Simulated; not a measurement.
# Grüneisen parameters and expansion of RbPt (hypothetical, P-6m2), part 2 of 4

Wanted: mode Grüneisen parameters of RbPt (hypothetical) and a free-energy fit over volumes. The crystal structure is hypothetical: it was made by swapping elements on a known structure type.

DFT PBE, scalar-relativistic, plane waves, PAW.

So far. Step 2 (A first coarse run): The start is under -4.8 GPa at this level and looks like a metal on this mesh.

## (5) Tight relaxation

The relaxation is repeated with tighter thresholds on force and stress, since phonons are sensitive to what is left; a change of mesh or smearing in the input moves the cell too.

File input.yaml:

```yaml
crystal:
  lattice:
    - [3.1534730058, 0.0, 0.0]
    - [-1.5767365029, 2.7309877332, 0.0]
    - [0.0, 0.0, 5.5033797012]
  atoms:
    - { symbol: Rb, position: [0.0, 0.0, 0.5] }
    - { symbol: Pt, position: [0.6666666667, 0.3333333333, 0.0] }
kpoints:
  mp_grid: { grid: [15, 15, 8] }
hamiltonian:
  xc: pbe
scf:
  occupations: { method: methfessel_paxton, width: 0.15 }
output:
  forces: true
  stress: true
  eigenvalues: true
relax:
  adjacent_minimum: "off"
  f_tol: 0.001
  max_steps: 60
  cell: { stress_tol: 0.01 }
```

Started as:

```console
dft run input.yaml --threads 4 --pin off --max-ram 8192MiB --backend cpu --events-out ev --progress --plain --runs-dir out
```

Numbers of over 12 decimals in the logs are rounded to 6 here.

The program printed:

```text
[...]
Crystal: 2 atoms, lattice volume = 47.396 Å³
Basis set: ecut = 420 eV, 895 PW (Γ), exchange–correlation on 48×48×80 points (8 copies of the dense FFT grid, shifted against one another)
Bands: 18, of which v1, the nominal top of the filled ones, is band 14 counted from 1 (13 counted from 0)
Symmetry: 12 space group operations
[...]
k-points: 135 of 1800 (time reversal used)
[...]
k-point 134: bands = [... 10 lower, 10.4561, 10.5054, 10.6981, 14.4491, 15.3144, 16.9677, 17.9764, 18.5959]
--- Relaxed structure (2 steps of the walk, 2 accepted, 1 SCFs on fresh bases) ---
[...]
cell:  # Å, volume = 47.3681 Å³
    - [3.152667, 0.0, 0.0]
    - [-1.576333, 2.730290, 0.0]
    - [0.0, 0.0, 5.502999]
  atoms:
    - { symbol: Rb, position: [-2.7755575615628914e-17, 0, 0.5] }
    - { symbol: Pt, position: [0.666667, 0.333333, 0.0] }
[key lines of the parts left out:]
SCF converged after 8 iterations
Free energy (F): -15789.350137 eV
Fermi energy:    12.613210 eV
P = ⅓ Tr σ = -0.0004 GPa (-0.004 kbar)
```

Elapsed: 4.9 s, on 4 threads of Intel Xeon Platinum 8559C (Emerald Rapids), shared host; peak memory 0.53 GiB.

Little changed from the start: no atom moved by 0.005 Å and no cell edge by 0.1 %.

Numbers from this step:

```
pressure        : -4.21e-4 GPa
volume per atom : 23.68 Å³
```

The residual pressure is -4.2e-4 GPa, small enough for phonons.

## (6) Phonons, V/V0 1

The same q-mesh and k-mesh are kept at every volume, so that much of their error can cancel in the differences.

File input.yaml:

```yaml
crystal:
  lattice:
    - [3.1526669704, 0.0, 0.0]
    - [-1.5763334852, 2.7302896861, 0.0]
    - [0.0, 0.0, 5.5029985955]
  atoms:
    - { symbol: Rb, position: [0.0, 0.0, 0.5] }
    - { symbol: Pt, position: [0.6666666667, 0.3333333333, 0.0] }
kpoints:
  mp_grid: { grid: [15, 15, 8] }
hamiltonian:
  xc: pbe
scf:
  occupations: { method: methfessel_paxton, width: 0.15 }
output:
  eigenvalues: true
phonons:
  method: dfpt
  qmesh: [3, 3, 2]
  temperatures: { t_max: 1000, t_step: 50 }
  qpath:
    path:
      - [[0.0, 0.0, 0.0], [0.5, 0.0, 0.0], [0.33333333, 0.33333333, 0.0], [0.0, 0.0, 0.0], [0.0, 0.0, 0.5], [0.5, 0.0, 0.5], [0.33333333, 0.33333333, 0.5], [0.0, 0.0, 0.5]]
      - [[0.5, 0.0, 0.5], [0.5, 0.0, 0.0]]
      - [[0.33333333, 0.33333333, 0.5], [0.33333333, 0.33333333, 0.0]]
    npoints: 10
```

The program printed:

```text
[...]
Crystal: 2 atoms, lattice volume = 47.368 Å³
Basis set: ecut = 420 eV, 895 PW (Γ), exchange–correlation on 48×48×80 points (8 copies of the dense FFT grid, shifted against one another)
Bands: 18, of which v1, the nominal top of the filled ones, is band 14 counted from 1 (13 counted from 0)
Symmetry: 12 space group operations
k-points: 135 of 1800 (time reversal used)
[...]
SCF iter   1: F=—  HF=-15789.349702 eV  |F-HF|=—  |Δ(HF+E_count)|=         —  Δρ=4.69e-3  dr2=1.03e-2  ethr=1.77e-3  ⟨swp⟩=5.9  Hψ=13052  notcnv=0
[...]
SCF iter  11: F=-15789.350137 eV  HF=-15789.350137 eV  |F-HF|=0.00e0  |Δ(HF+E_count)|=  1.09e-11  S|Δr|=    0.00e0  Δρ=4.92e-8  dr2=1.81e-12  ethr=1.00e-12  ⟨swp⟩=6.9  Hψ=10703  notcnv=0
SCF 1 converged in 11 iterations: F = -15789.350137 eV  dr2 = 1.81e-12
[...]
phonons: the bands overlap, so this run is a metal and interpolates without the dipole-dipole term. If the crystal is really an insulator or semiconductor, its LO-TO splitting is missing
NSCF: frozen V_eff on 135 k-points
[...]
DFPT response loops at q = (0, 0, 0) (fractional): preconditioner auto → Kerker (q_TF=auto, 2.484 Å⁻¹) (partly filled bands, converged f_vac=0.000); β = 1.00, the filter's whole step (`scf.mixing.beta` (0.50) is not read by the response loops under this deck's `scf.mixing.preconditioner`; to damp them name `kerker` or `kerker_dos`, under which they read `scf.mixing.beta`, and type it under 1.00, their step now; both keys bind the ground state too); Broyden in place of MSR1
[...]
SCF converged after 11 iterations
[...]
Free energy (F): -15789.350137 eV
[...]
Internal energy: -15789.347012 eV  (E = F + TS)
E sigma→0 (E₀):  -15789.349356 eV
Entropy (-TS):   -0.003126 eV (-1.563 meV/atom)
Fermi energy:    12.613212 eV
[...]
--- Band table (eV; the first three rows and the last of 135) ---
  k-point 0: bands = [... 10 lower, 10.7105, 10.7105, 11.6942, 11.6942, 14.6044, 15.4547, 18.3635, 18.3635]
  k-point 1: bands = [... 10 lower, 10.7075, 10.7075, 11.6943, 11.6943, 14.2543, 15.4690, 18.3890, 18.3890]
  k-point 2: bands = [... 10 lower, 10.7006, 10.7006, 11.6944, 11.6944, 13.4381, 15.4555, 18.4537, 18.4537]
  k-point 134: bands = [... 10 lower, 10.4561, 10.5054, 10.6981, 14.4491, 15.3144, 16.9677, 17.9764, 18.5959]
--- Phonons (Γ-DFPT): 4 representative perturbations + reference (Σ response iterations 12) ---
  ASR residual: 1.059e-4 → 0.000e0 eV/Å²; symmetrization residual: 4.066e-5 eV/Å²
  ASR residual per site (eV/Å²): 9.21e-5 1.06e-4
  Γ frequencies (cm⁻¹): 0.00 0.00 0.00 40.29 40.29 123.24
--- Phonons (arbitrary-q DFPT): 6 irreducible q on the 3×3×2 mesh ---
  q = [0.0000, 0.0000, 0.0000] (star 1, of the zone-centre solve; hermiticity 2.45e-5, symmetrization 2.12e-12): 0.00 0.00 0.00 40.29 40.29 123.24
  q = [0.0000, 0.0000, -0.5000] (star 1, 4 solved perturbations in 910 linear systems a pass and spin channel, the states on 320 of 1800 k-point pairs; hermiticity 7.59e-12, symmetrization 3.80e-12): 22.06 22.06 35.59 35.59 88.24 111.75
  q = [0.0000, 0.3333, 0.0000] (star 6, 6 solved perturbations on 600 of 1800 k-point pairs; hermiticity 9.11e-6, symmetrization 1.20e-13): -40.98 -15.52 38.91 84.70 105.70 160.48
[...]
sum rule: each row above includes the acoustic sum rule's correction from the zone centre's row sums; it moved no ω² by more than (0.54 cm⁻¹)²
  mesh force constants: q→R imaginary residual 1.34e-16; ASR residual 1.059e-4 → 0.000e0 eV/Å²; symmetrization residual 7.994e-15 eV/Å²
  interpolated dispersion: 93 rows × 6 modes
  density of states and harmonic sums: on the 24×24×12 q-mesh, interpolated from the force constants of a 3×3×2 supercell (no non-analytic term)
  largest difference from the sums on the solved wave vectors: F 2.46e-2 eV, S 2.80e-5 and C_V 5.54e-6 eV/K
  zero-point energy: 0.025368 eV/cell   skipped modes (ω ≤ 0): 680, of them read as no rigid motion or as one in doubt: 677 (1.650e0 modes/cell left out, lowest -71.32 cm⁻¹)   left out of the sums: 2.75e-1 of the cell's modes: C_V's classical limit lies that fraction below 3 k_B per atom; for a crystal, a wire or a layer, F and S can be off by more, and a phonons.interpolated_qmesh denser along its periods is the remedy for the sampling
```

It took 2.1 min on 4 threads; peak memory 1.4 GiB; 8 min of CPU time.

Numbers from this step:

- Γ frequencies: 0, 0, 0, 40.29, 40.29, 123.2 cm⁻¹ (negative: imaginary)
- lowest frequency on the path: -71.32 cm⁻¹
- point group: -6m2
- highest frequency: 184.1 cm⁻¹

No LO-TO term. Phonon branches along the path, in cm⁻¹:

| point | branch 1 | branch 2 | branch 3 | branch 4 | branch 5 | branch 6 |
| --- | --- | --- | --- | --- | --- | --- |
| Γ | 0 | 0 | 0 | 40 | 40 | 123 |
| halfway | -30 | -6 | 32 | 73 | 112 | 133 |
| M | -51 | -24 | 44 | 94 | 100 | 184 |
| halfway | -52 | -34 | 45 | 99 | 117 | 176 |
| K | -50 | -46 | 45 | 98 | 153 | 153 |
| halfway | -36 | -9 | 36 | 88 | 109 | 142 |
| Γ | 0 | 0 | 0 | 40 | 40 | 123 |
| halfway | 14 | 14 | 38 | 38 | 57 | 120 |
| A | 22 | 22 | 36 | 36 | 88 | 112 |
| halfway | -43 | 20 | 70 | 88 | 95 | 134 |
| L | -70 | -15 | 76 | 92 | 92 | 184 |
| halfway | -71 | -35 | 74 | 89 | 120 | 176 |
| H | -71 | -48 | 72 | 90 | 153 | 157 |
| halfway | -49 | 4 | 79 | 90 | 96 | 142 |
| A | 22 | 22 | 36 | 36 | 88 | 112 |
| jump to L | -70 | -15 | 76 | 92 | 92 | 184 |
| halfway | -63 | -20 | 63 | 93 | 97 | 184 |
| M | -51 | -24 | 44 | 94 | 100 | 184 |
| jump to H | -71 | -48 | 72 | 90 | 153 | 157 |
| halfway | -63 | -49 | 63 | 94 | 153 | 155 |
| K | -50 | -46 | 45 | 98 | 153 | 153 |

The phonon branches as a text plot (rows in cm⁻¹):

```
    179 |      *****                     *****           ****
    168 |     *     *  **               *     * ***
    157 |            **  *                     *   *         ****
    147 |    *            *            *        *   *
    136 |           * *                       *  *
    126 |**            *   * ****                    *
    115 |  **      *    *  **    ***  *      *    *     *
    104 |    *******   **** *       ***     *      *  **    *
     94 |  *   ***  ***            *** ***********  ** **********
     83 |    **           *       *  *****        *** *
     72 |                  * *            ********   * * *   *
     62 | ***               *    *  * *               *   **  **
     51 |**                  ** *    *                 **       *
     40 |*   **************   *******                   *   *
     30 |   *              *
     19 | **                **   *******             ****
      9 |****              *  ***   *   *           *
     -2 |*                    **                       *
    -13 |  * **           *  *           ***             *
    -23 |   *  ****      * **        *      *      *  *   ***
    -34 |    *     *   ** *           *      *    *  *
    -45 |     **    *** **                    ****  *        ****
    -55 |       ********               **          *       **  **
    -66 |                                **********      **  **
         Γ       M   K         Γ   A       L   H        A|L M|H K
```

Tetrahedra on 24 24 12, mean over bins of 2 cm⁻¹. The phonon density of states by wavenumber; read off at these points:

wavenumber (cm⁻¹), phonon density of states (1/cm⁻¹/cell) and a bar:
```
    -70.0     0.0168 #######
    -65.0     0.0249 ##########
    -60.0     0.0250 ##########
    -55.0     0.0278 ############
    -51.0     0.0358 ###############
    -50.0     0.0301 #############
    -45.0     0.0278 ############
    -40.0     0.0260 ###########
    -35.0     0.0254 ###########
    -30.0     0.0258 ###########
    -25.0     0.0293 ############
    -20.0     0.0278 ############
    -15.0     0.0199 ########
    -10.0     0.0115 #####
     -5.0     0.0075 ###
      0.0     0.0071 ###
      5.0     0.0078 ###
     10.0     0.0169 #######
     15.0     0.0226 #########
     20.0     0.0198 ########
     25.0     0.0019 #
     30.0     0.0032 #
     35.0     0.0052 ##
     40.0     0.0130 #####
     45.0     0.0328 ##############
     50.0     0.0243 ##########
     55.0     0.0249 ##########
     60.0     0.0269 ###########
     65.0     0.0295 ############
     70.0     0.0347 ##############
     73.0     0.0439 ##################
     75.0     0.0420 #################
     80.0     0.0272 ###########
     85.0     0.0293 ############
     89.0     0.0648 ###########################
     90.0     0.0629 ##########################
     95.0     0.0574 ########################
     99.0     0.0720 ##############################
    100.0     0.0654 ###########################
    105.0     0.0507 #####################
    110.0     0.0346 ##############
    115.0     0.0231 ##########
    120.0     0.0228 #########
    125.0     0.0122 #####
    130.0     0.0113 #####
    135.0     0.0109 #####
    140.0     0.0101 ####
    145.0     0.0100 ####
    150.0     0.0089 ####
    155.0     0.0100 ####
    160.0     0.0154 ######
    165.0     0.0302 #############
    167.0     0.0371 ###############
    170.0     0.0257 ###########
    175.0     0.0212 #########
    180.0     0.0196 ########
    185.0     0.0001
```

The modes has structure finer than the step of the table below, so its rows give means over 5 cm⁻¹, whole bins alone (the curve runs from -81 to 199 cm⁻¹). Peaks (cm⁻¹: height): Pt -51.1: 0.0302, -24.6: 0.0307, 14.1: 0.0218, 65.2: 0.0144, 75.8: 0.0133, 98.7: 0.0382; Rb 47.6: 0.0230, 56.4: 0.0226, 65.2: 0.0274, 75.8: 0.0304, 88.1: 0.0294, 153.3: 0.0134, 167.4: 0.0307.

Phonopy on the run's constants, 21x21x11 mesh, Gaussian sigma 2.0 cm⁻¹. The modes by wavenumber; means over each step; values in 1/cm⁻¹/cell:

| wavenumber (cm⁻¹) | Pt | Rb |
| --- | --- | --- |
| -75 | 0.00115 | 3.6e-4 |
| -70 | 0.0124 | 0.00359 |
| -65 | 0.0197 | 0.00493 |
| -60 | 0.0211 | 0.00405 |
| -55 | 0.0254 | 0.00311 |
| -50 | 0.0287 | 0.00210 |
| -45 | 0.0258 | 0.00145 |
| -40 | 0.0250 | 0.00122 |
| -35 | 0.0245 | 0.00103 |
| -30 | 0.0246 | 9.2e-4 |
| -25 | 0.0285 | 9.8e-4 |
| -20 | 0.0259 | 8.2e-4 |
| -15 | 0.0203 | 6.8e-4 |
| -10 | 0.0134 | 5.0e-4 |
| -5 | 0.00623 | 2.7e-4 |
| 0 | 0.00295 | 1.9e-4 |
| 5 | 0.00780 | 7.2e-4 |
| 10 | 0.0170 | 0.00131 |
| 15 | 0.0211 | 0.00138 |
| 20 | 0.0164 | 8.6e-4 |
| 25 | 0.00513 | 8.5e-4 |
| 30 | 0.00236 | 0.00142 |
| 35 | 0.00308 | 0.00322 |
| 40 | 0.00466 | 0.00925 |
| 45 | 0.00744 | 0.0203 |
| 50 | 0.00682 | 0.0176 |
| 55 | 0.00747 | 0.0180 |
| 60 | 0.00628 | 0.0175 |
| 65 | 0.0116 | 0.0233 |
| 70 | 0.00755 | 0.0217 |
| 75 | 0.0122 | 0.0286 |
| 80 | 0.00747 | 0.0216 |
| 85 | 0.0122 | 0.0233 |
| 90 | 0.0266 | 0.0289 |
| 95 | 0.0319 | 0.0287 |
| 100 | 0.0341 | 0.0273 |
| 105 | 0.0204 | 0.0262 |
| 110 | 0.0104 | 0.0249 |
| 115 | 0.00636 | 0.0219 |
| 120 | 0.00375 | 0.0179 |
| 125 | 0.00115 | 0.0110 |
| 130 | 5.0e-4 | 0.0120 |
| 135 | 4.0e-4 | 0.0103 |
| 140 | 2.3e-4 | 0.00875 |
| 145 | 2.5e-4 | 0.0113 |
| 150 | 1.2e-4 | 0.00764 |
| 155 | 1.8e-4 | 0.0113 |
| 160 | 2.5e-4 | 0.0160 |
| 165 | 4.1e-4 | 0.0266 |
| 170 | 3.7e-4 | 0.0261 |
| 175 | 2.6e-4 | 0.0212 |
| 180 | 2.0e-4 | 0.0180 |
| 185 | 7.3e-5 | 0.00668 |
| 190 | 2.2e-6 | 2.2e-4 |
| 195 | 0 | 0 |

No LO-TO term. The modes at Γ (shares of kinetic energy by element, %):

| mode | frequency (cm⁻¹) | symmetry | Rb % | Pt % |
| --- | --- | --- | --- | --- |
| 1 | 0.0 | - | 30 | 70 |
| 2 | 0.0 | - | 30 | 70 |
| 3 | 0.0 | - | 30 | 70 |
| 4 | 40.3 | E' | 70 | 30 |
| 5 | 40.3 | E' | 70 | 30 |
| 6 | 123.2 | A2'' | 70 | 30 |

Displacements in mode 5 (40.3 cm⁻¹), the largest set to 1:
```
Rb1  0.00  1.00  0.00
Pt2  0.00 -0.44  0.00
```

Displacements in mode 6 (123.2 cm⁻¹), the largest set to 1:
```
Rb1  0.00  0.00  1.00
Pt2  0.00  0.00 -0.44
```

The lowest solved frequency is -71.3 cm⁻¹, so the cell is unstable here and gives no valid free energy.

## (7) A cell at another volume, V/V0 1.015

Each volume of the series is relaxed in shape and positions, since modes respond to internal strain as well.

The cell differs from the one that the last finished run ended in (a 3.153 → 3.168 Å, b 3.153 → 3.168 Å, c 5.503 → 5.530 Å).

input.yaml, the sections that differ from step 6:

```yaml
crystal:
  lattice:
    - [3.1683521389, 0.0, 0.0]
    - [-1.5841760695, 2.7438734405, 0.0]
    - [0.0, 0.0, 5.5303771486]
  atoms:
    - { symbol: Rb, position: [0.0, 0.0, 0.5] }
    - { symbol: Pt, position: [0.6666666667, 0.3333333333, 0.0] }
output:
  forces: true
  stress: true
  eigenvalues: true
relax:
  adjacent_minimum: "off"
  f_tol: 0.001
  max_steps: 60
  cell: { stress_tol: 0.01, fix: [volume] }
# kpoints, hamiltonian, scf: as in step 6
# phonons: removed
```

The program printed:

```text
[...]
Crystal: 2 atoms, lattice volume = 48.079 Å³
Basis set: ecut = 420 eV, 931 PW (Γ), exchange–correlation on 48×48×80 points (8 copies of the dense FFT grid, shifted against one another)
Bands: 18, of which v1, the nominal top of the filled ones, is band 14 counted from 1 (13 counted from 0)
Symmetry: 12 space group operations
[...]
k-points: 135 of 1800 (time reversal used)
[...]
k-point 134: bands = [... 10 lower, 10.2610, 10.3026, 10.4938, 14.1605, 15.0737, 16.6585, 17.6687, 18.2710]
--- Relaxed structure (3 steps of the walk, 3 accepted, 1 SCFs on fresh bases) ---
[...]
cell:  # Å, volume = 48.0787 Å³
    - [3.171592, 2.8897135157333125e-11, 0.0]
    - [-1.585796, 2.746679, 0.0]
    - [0.0, 0.0, 5.519084]
  atoms:
    - { symbol: Rb, position: [-2.775557561562891e-17, 0, 0.500000] }
    - { symbol: Pt, position: [0.666667, 0.333333, 0.0] }
[key lines of the parts left out:]
SCF converged after 7 iterations
Free energy (F): -15789.348680 eV
Fermi energy:    12.353246 eV
P = ⅓ Tr σ = -0.6439 GPa (-6.439 kbar)
```

Wall time 5.9 s (4 threads); peak memory 0.52 GiB.

The steps of the relaxation:

| step | energy less that of the first step (eV) | largest force component (eV/Å) | pressure (GPa) | volume (Å³) |
| --- | --- | --- | --- | --- |
| 1 | 0.0000 | 0.0000 | -0.69 | 48.08 |
| 2 | -0.0001 | 0.0000 | -0.64 | 48.08 |
| 3 | -0.0001 | 0.0000 | -0.64 | 48.08 |
| 4* | -0.0001 | 0.0000 | -0.64 | 48.08 |

Relaxation steps marked * repeat the geometry before them on a plane-wave basis chosen anew for their cell, so energy and pressure can jump there.

Forces are held to the 12 operations that the run works with; a distortion that breaks them can't arise in this run.

| conventional cell, symmetrised | before | after | change |
| --- | --- | --- | --- |
| a (Å) | 3.168 | 3.172 | +0.1 % |
| b (Å) | 3.168 | 3.172 | +0.1 % |
| c (Å) | 5.530 | 5.519 | -0.2 % |
| volume (Å³/atom) | 24.04 | 24.04 | +0.0 % |

Final coordinates:

```xyz
2
Lattice="3.1716 0.0000 0.0000 -1.5858 2.7467 0.0000 0.0000 0.0000 5.5191" Properties=species:S:1:pos:R:3 pbc="T T T"
Rb    0.0000    0.0000    2.7595
Pt    1.5858    0.9156    0.0000
```

(Part 2 of 4 ends here.)

[Logs are printed without paths, hosts, clocks, repeated set-up lines and the standing remarks that a program may print on its own settings, such as how far it seeks lower states.]

[Hosts, paths, dates, database ids (printed as entryN), source tags and the programs' standing remarks are cut or masked in the printed files.]

[A step with changed settings may run another functional than the one named; its input shows which.]


